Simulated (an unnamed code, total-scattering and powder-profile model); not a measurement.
# Local structure from G(r)

The sample is crystalline BaNiCl6. G(r) = 4πr[ρ(r) − ρ₀] is calculated in real space: each pair gives a Gaussian of variance (Ui + Uj)(1 − δ₂/r² + Qbroad²r²) and weight bi bj/⟨b⟩², damped by exp(−(Qdamp r)²/2) and cut at Qmax. Settings: neutron weights, Uiso Ba 0.0078, Ni 0.0115, Cl 0.0104 Å², Qmax 40 Å⁻¹, Qdamp 0.01 Å⁻¹, Qbroad 0.02 Å⁻¹, δ₂ 2 Å², r up to 10.0 Å.

```tsv
r (Å)	G (Å⁻²)
1.00	-0.54
1.20	-0.65
1.40	-0.76
1.60	-0.86
1.80	-0.97
2.00	-0.66
2.20	1.55
2.40	-0.44
2.60	-1.39
2.80	-1.23
3.00	1.53
3.20	2.53
3.40	0.48
3.60	-0.26
3.80	-0.42
4.00	0.31
4.20	-1.66
4.40	-1.71
4.60	-0.81
4.80	0.25
5.00	-0.49
5.20	1.83
5.40	2.23
5.60	-1.22
5.80	0.60
6.00	1.15
6.20	-1.20
6.40	-0.45
6.60	-0.42
6.80	-0.18
7.00	-0.86
7.20	-0.92
7.40	1.72
7.60	0.47
7.80	-0.31
8.00	1.77
8.20	1.32
8.40	0.36
8.60	-1.56
8.80	-2.33
9.00	-0.74
9.20	0.82
9.40	-0.72
9.60	0.48
9.80	1.60
10.00	1.37
```

Q: Which pairs make the first peaks, at what distances and how many?

| maximum (Å) | G (Å⁻²) | heaviest pairs near it |
| --- | --- | --- |
| 2.22 | 1.6 | Ni–Cl 2.223 Å, 6 per Ni on average |
| 3.12 | 3.2 | Cl–Cl 3.033 to 3.155 Å, 5 per Cl on average; Ba–Cl 3.119 Å, 6 per Ba on average |
| 3.94 | 0.5 | Cl–Cl 3.957 Å, 4 per Cl on average |

Weights bi bj/⟨b⟩² an atom pair: Ba–Ba 0.31, Ba–Ni 0.63, Ba–Cl 0.59, Ni–Ni 1.28, Ni–Cl 1.19, Cl–Cl 1.11.

Some elements scatter nearly alike (Ni and Cl), so their split among the neighbours comes from the model, not from G(r).

Below the shortest distance G follows −4πρ₀r with ρ₀ = 0.0429 Å⁻³, a slope of -0.540 Å⁻³. The cut at Qmax adds ripples of period 2π/Qmax = 0.16 Å.

The structure:

Space group R-3m (no. 166), a = 9.1753 Å, c = 7.6666 Å.

```csv
site,atom,x,y,z
3b,Ba,0,0,1/2
3a,Ni,0,0,0
18h,Cl,0.2195,0.4390,0.4981
```

The structure is made up (other elements in a known structure type) and was relaxed with DFT (PBEsol) in that symmetry; it need not be stable.

Cost of the run (unnamed code, cell relaxation, PBEsol, spin-polarised, BaNiCl6, 8 atoms, k-mesh 5×5×5, cutoff 420 eV): 62 s of wall time on 4 threads of Arm Neoverse V1, shared host.

[Logs are printed without paths, hosts, clocks, repeated set-up lines and the standing remarks that a program may print on its own settings, such as how far it seeks lower states.]

[A formula made up here can match a known compound.]
